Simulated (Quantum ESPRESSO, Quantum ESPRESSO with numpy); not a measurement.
# InP (3C polytype, cell built by hand): band edges, effective masses and transport, part 6 of 6

Wanted: the gap, valleys, effective masses and constant-relaxation-time transport of InP (3C polytype, cell built by hand).

Quantum ESPRESSO 7.5; DFT PBEsol, scalar-relativistic, plane waves, GBRV ultrasoft pseudopotentials.

So far. Step 6 (Bands along a path): The path shows a direct gap of 0.60 eV (valence top at Γ, conduction bottom at Γ). Step 7 (Effective masses): The refined gap is 0.597 eV, within a few meV of the value on the ground-state mesh. The valence top is threefold here, which spin–orbit coupling would split.

**8. Boltzmann transport at constant relaxation time**

Boltzmann transport with one relaxation time: doping only moves the chemical potential, and τ drops out of the Seebeck and Hall coefficients.

This step: DFT PBEsol, scalar-relativistic, plane waves, GBRV ultrasoft pseudopotentials (Quantum ESPRESSO with numpy post-processing).

Numbers from this step:

```yaml
hole_density_of_states_mass_at_300_k: 1.32 m_e, all valleys
electron_density_of_states_mass_at_300_k: 0.0639 m_e, all valleys; rough where light
gap_used: 0.5971 eV
```

Rigid bands, constant relaxation time; rows that the mesh does not resolve are left out; x, y and z agree. Transport, by row, the first 40 of 42 rows:

```
T (K)  doping (cm^-3, + holes)  mu - E_VBM (eV)  S x (uV/K)  sigma/tau x (1/(Ω m s))  kappa_e/tau x (W/(m K s))  S² sigma/tau x (W/(m K² s))  R_H, B along z (cm³/C)  Lorenz number (1e-8 V²/K²)  conductivity mass (m_e)  minority/majority carriers  mean S with tau ~ 1/DOS (uV/K)
  300                 -1.00e21            1.654         -37                  1.00e20                    7.46e14                      1.37e11                -0.00494                        2.48                    0.281                    6.30e-30                             6.1
  300                 -3.00e20            1.469         -51                  3.38e19                    2.60e14                      8.79e10                 -0.0176                        2.56                     0.25                    2.70e-26                            16.5
  300                 -1.00e20            1.269       -16.7                  1.43e19                    1.06e14                       3.96e9                 -0.0592                        2.48                    0.197                    1.80e-22                            11.9
  300                 -3.00e19           0.9967       -26.4                  6.82e18                    4.98e13                       4.76e9                  -0.208                        2.44                    0.124                    2.30e-17                            -2.4
  300                  1.00e17           0.1535       752.6                  5.93e15                    3.41e10                       3.36e9                      78                        1.92                    0.475                     1.40e-7                           688.2
  300                  1.00e18           0.0938       554.3                  5.93e16                    3.41e11                      1.82e10                    7.79                        1.92                    0.475                     1.40e-9                           490.5
  300                  3.00e18           0.0649       460.1                  1.78e17                    1.02e12                      3.77e10                    2.59                        1.92                    0.474                    1.60e-10                           396.8
  300                  1.00e19           0.0323       357.6                  5.98e17                    3.42e12                      7.65e10                   0.766                        1.91                    0.471                    1.30e-11                           296.7
  300                  3.00e19         -2.00e-4       266.3                  1.82e18                    1.03e13                      1.29e11                   0.247                        1.88                    0.464                    1.20e-12                           212.1
  300                  1.00e20          -0.0445       170.3                  6.28e18                    3.52e13                      1.82e11                  0.0687                        1.87                    0.449                    6.80e-14                           134.3
  300                  3.00e20          -0.1076          91                  1.91e19                    1.18e14                      1.58e11                  0.0209                        2.06                    0.443                    2.00e-15                            67.3
  300                  1.00e21          -0.2428        42.2                  5.77e19                    4.12e14                      1.02e11                 0.00575                        2.38                    0.489                    3.10e-18                            22.7
  600                 -1.00e21            1.637       -72.3                  9.78e19                    1.43e15                      5.10e11                -0.00495                        2.44                    0.288                    2.10e-15                             1.8
  600                 -3.00e20            1.446       -89.9                  3.35e19                    5.87e14                      2.71e11                 -0.0177                        2.92                    0.252                    2.80e-13                            46.7
  600                 -1.00e20            1.249       -47.7                  1.42e19                    2.57e14                      3.24e10                 -0.0602                        3.01                    0.198                    3.80e-11                            21.7
  600                 -3.00e19           0.9846       -51.8                  6.65e18                    9.37e13                      1.78e10                  -0.211                        2.35                    0.127                     2.10e-8                              -4
  600                 -1.00e19           0.8068       -88.8                  2.93e18                    3.78e13                      2.31e10                  -0.637                        2.15                   0.0962                     2.00e-6                           -41.6
  600                 -1.00e18           0.5988      -237.5                  3.62e17                    4.13e12                      2.04e10                   -6.36                         1.9                   0.0778                      0.0011                          -192.6
  600                 -1.00e17           0.4742      -393.7                  4.25e16                    1.38e12                       6.60e9                   -54.6                         5.4                        -                        0.11                          -373.2
  600                  1.00e17           0.3599       243.7                  1.16e16                    3.56e12                       6.90e8                   -62.1                        51.1                        -                        0.11                            -538
  600                  1.00e18           0.2468       623.1                  6.20e16                    1.29e12                      2.41e10                    6.19                        3.47                    0.455                      0.0014                            38.6
  600                  3.00e18           0.1898       539.5                  1.84e17                    2.14e12                      5.37e10                    2.19                        1.93                    0.459                     1.60e-4                           398.5
  600                  1.00e19           0.1266       437.2                  6.14e17                    6.48e12                      1.17e11                   0.661                        1.76                    0.459                     1.40e-5                           381.7
  600                  3.00e19            0.067       343.4                  1.85e18                    1.94e13                      2.18e11                   0.219                        1.75                    0.458                     1.50e-6                           297.4
  600                  1.00e20          -0.0047       242.1                  6.16e18                    6.63e13                      3.61e11                  0.0641                        1.79                    0.457                     1.10e-7                           200.9
  600                  3.00e20          -0.0878       155.3                  1.83e19                    2.12e14                      4.42e11                  0.0205                        1.93                    0.462                     7.30e-9                           118.6
  600                  1.00e21          -0.2333        82.8                  5.70e19                    7.56e14                      3.91e11                 0.00563                        2.21                    0.495                    1.30e-10                            50.5
  900                 -3.00e20            1.409      -123.1                  3.30e19                    9.42e14                      5.00e11                 -0.0181                        3.17                    0.256                     9.90e-9                            52.8
  900                 -1.00e20             1.21       -88.5                  1.41e19                    4.56e14                      1.10e11                 -0.0617                        3.59                      0.2                     3.80e-7                            24.6
  900                 -3.00e19           0.9613       -84.3                  6.32e18                    1.46e14                      4.49e10                  -0.217                        2.57                    0.134                     3.20e-5                           -15.9
  900                 -1.00e19           0.7794      -129.7                  2.71e18                    5.31e13                      4.55e10                  -0.654                        2.18                    0.104                     9.90e-4                           -68.4
  900                 -3.00e18           0.6383      -203.2                  9.45e17                    2.08e13                      3.90e10                   -2.12                        2.44                   0.0913                        0.02                          -150.9
  900                 -1.00e18           0.5494      -248.6                  3.93e17                    1.90e13                      2.43e10                   -5.14                        5.36                        -                        0.16                          -226.4
  900                 -1.00e17           0.4834      -201.1                  2.05e17                    2.88e13                       8.29e9                   -8.76                        15.6                        -                        0.82                          -289.3
  900                  1.00e17           0.4674        -160                  1.80e17                    3.22e13                       4.61e9                   -9.28                        19.9                        -                        0.82                          -304.7
  900                  1.00e18           0.4062       134.5                  1.42e17                    4.04e13                       2.56e9                   -6.03                        31.7                        -                        0.17                          -358.8
  900                  3.00e18           0.3335         446                  2.12e17                    2.92e13                      4.22e10                    0.21                        15.3                    0.409                       0.027                          -371.8
  900                  1.00e19           0.2413       471.2                  6.09e17                    1.87e13                      1.35e11                   0.552                        3.41                    0.464                      0.0026                             -70
  900                  3.00e19           0.1541       390.7                  1.80e18                    3.18e13                      2.75e11                   0.203                        1.96                     0.47                     2.80e-4                           246.6
  900                  1.00e20           0.0531       290.4                  5.97e18                    9.81e13                      5.03e11                  0.0609                        1.83                    0.472                     2.30e-5                           235.7
```

Mean of the diagonal. Table of Seebeck coefficient by p-type doping:

```
p-type doping (cm^-3)  300 K (μV/K)  600 K (μV/K)  900 K (μV/K)
               1.0e17           753           244          -160
               1.0e18           554           623           134
               3.0e18           460           540           446
               1.0e19           358           437           471
               3.0e19           266           343           391
               1.0e20           170           242           290
               3.0e20            91           155           201
               1.0e21          42.2          82.8           118
```

Density of states against energy, zero at the valence-band maximum; read off at these points:

energy (eV), density of states (states/eV/cell) and a bar:
```
    -1.50       1.60 ############################
    -1.44       1.63 #############################
    -1.40       1.52 ###########################
    -1.34       1.70 ##############################
    -1.30       1.61 #############################
    -1.20       1.56 ############################
    -1.10       1.43 #########################
    -1.00       1.52 ###########################
    -0.90       1.12 ####################
    -0.80       0.91 ################
    -0.70       0.78 ##############
    -0.60       0.67 ############
    -0.50       0.57 ##########
    -0.40       0.45 ########
    -0.30       0.40 #######
    -0.20       0.29 #####
    -0.10       0.19 ###
     0.00       0.02 
     0.10       0.00 
     0.20       0.00 
     0.30       0.00 
     0.40       0.00 
     0.50       0.00 
     0.60       0.00 
     0.70       0.00 
     0.80       0.00 
     0.90       0.00 
     1.00       0.01 
     1.10       0.01 
     1.20       0.02 
     1.30       0.02 
     1.40       0.05 #
     1.50       0.13 ##
     1.60       0.21 ####
     1.70       0.41 #######
     1.80       0.58 ##########
     1.90       0.60 ###########
     2.00       0.83 ###############
```

The hot, lightly doped rows show conduction by both carriers. Its onset is set by the gap, which a semilocal level does not get right.

Settings: bands on 18×18×18 points, 1247 star functions (5 a point), sums on 108×108×108; no shift of the gap.

The thermal density-of-states mass of electrons, 0.064 mₑ, differs from 0.048 mₑ from the curvature and the valley count: the sum on the mesh is rough for so light a band.

**9. Results**

| Property | Result |
| --- | --- |
| gap | 0.597 eV, direct |
| valence-band maximum | Γ |
| conduction-band minimum | Γ |
| electron masses (mₑ) | 0.0476, 0.0476, 0.0476 |
| hole masses along [100], from the top branch down (mₑ) | 0.422, 0.422, 0.0474 |
| hole masses along [111], from the top branch down (mₑ) | 0.951, 0.951, 0.0422 |
| Seebeck coefficient at 300 K, p-type 1e19 cm⁻³ (x, y, z) | 358, 358, 358 µV/K |

What this shows: InP (3C polytype, cell built by hand) has a direct gap of 0.60 eV at this level, from Γ to Γ, with conductivity masses of 0.048 mₑ (from the curvature) for electrons and 0.47 mₑ (thermal average) for holes. The conduction valley is nearly isotropic. It turns non-parabolic quickly (1.7 per eV), so the mass rises with filling. The valence top is 3-fold degenerate, so holes have several branches whose masses depend on direction. Spin–orbit coupling, left out here, would split a branch off, which lowers the hole density of states and the p-type Seebeck coefficient. At 1e20 cm⁻³ and 300 K the power factor over τ is larger for holes, by a factor of 46; equal relaxation times are assumed, which favours heavy bands. At low doping and high temperature, carriers excited across this gap cut the Seebeck coefficient and raise the Lorenz number. In a two-band k·p picture mₑ/m* = 1 + E_P/E_g, which gives a Kane energy of 12 eV: the mass scales with the gap, so a level that opens the gap makes the electrons heavier. Between 1e17 and 1e18 cm⁻³ the Seebeck coefficient of holes falls by 198 µV/K, the (k/e) ln 10 = 198 µV/K a decade of a non-degenerate gas. The Lorenz number goes from 1.92 there (1.86 for one parabolic band at constant τ) to 2.38 at 1e21 cm⁻³, near the degenerate limit of 2.44, in 1e-8 V²/K². Semilocal functionals usually give gaps that are too small, and light masses that are too light along with them. Spin–orbit coupling is left out, which can shift and split bands of the heavier elements. The cell was built by hand with ideal stacking and relaxed free-standing, without a substrate.

Measured cost of this study's runs, whether or not they are used above (Quantum ESPRESSO's pw.x, PBEsol, InP, 2 atoms, cutoff 40 Ry), all on 4 MPI ranks of Intel Xeon at 2.50GHz (Skylake/Cascade Lake), shared host:

| run | k-mesh | dense mesh | runs | wall time |
| --- | --- | --- | --- | --- |
| SCF | 6×6×6 | – | 1 | 7.5 s |
| cell relaxation | 10×10×10 | – | 1 | 52 s |
| SCF | 10×10×10 | – | 1 | 14 s |
| states at fixed density | 18×18×18 | 18×18×18 | 1 | 35 s |
| bands at fixed density | – | – | 2 | 11 to 27 s each |

Each time is that of one step. Some steps read the files of earlier runs, which need not all be listed here.

[Launcher and loader lines and one remark on files are left out of these logs.]

[Logs are printed without paths, hosts, clocks, repeated set-up lines and the standing remarks that a program may print on its own settings, such as how far it seeks lower states.]

[Hosts, paths, dates, database ids (printed as entryN), source tags and the programs' standing remarks are cut or masked in the printed files.]
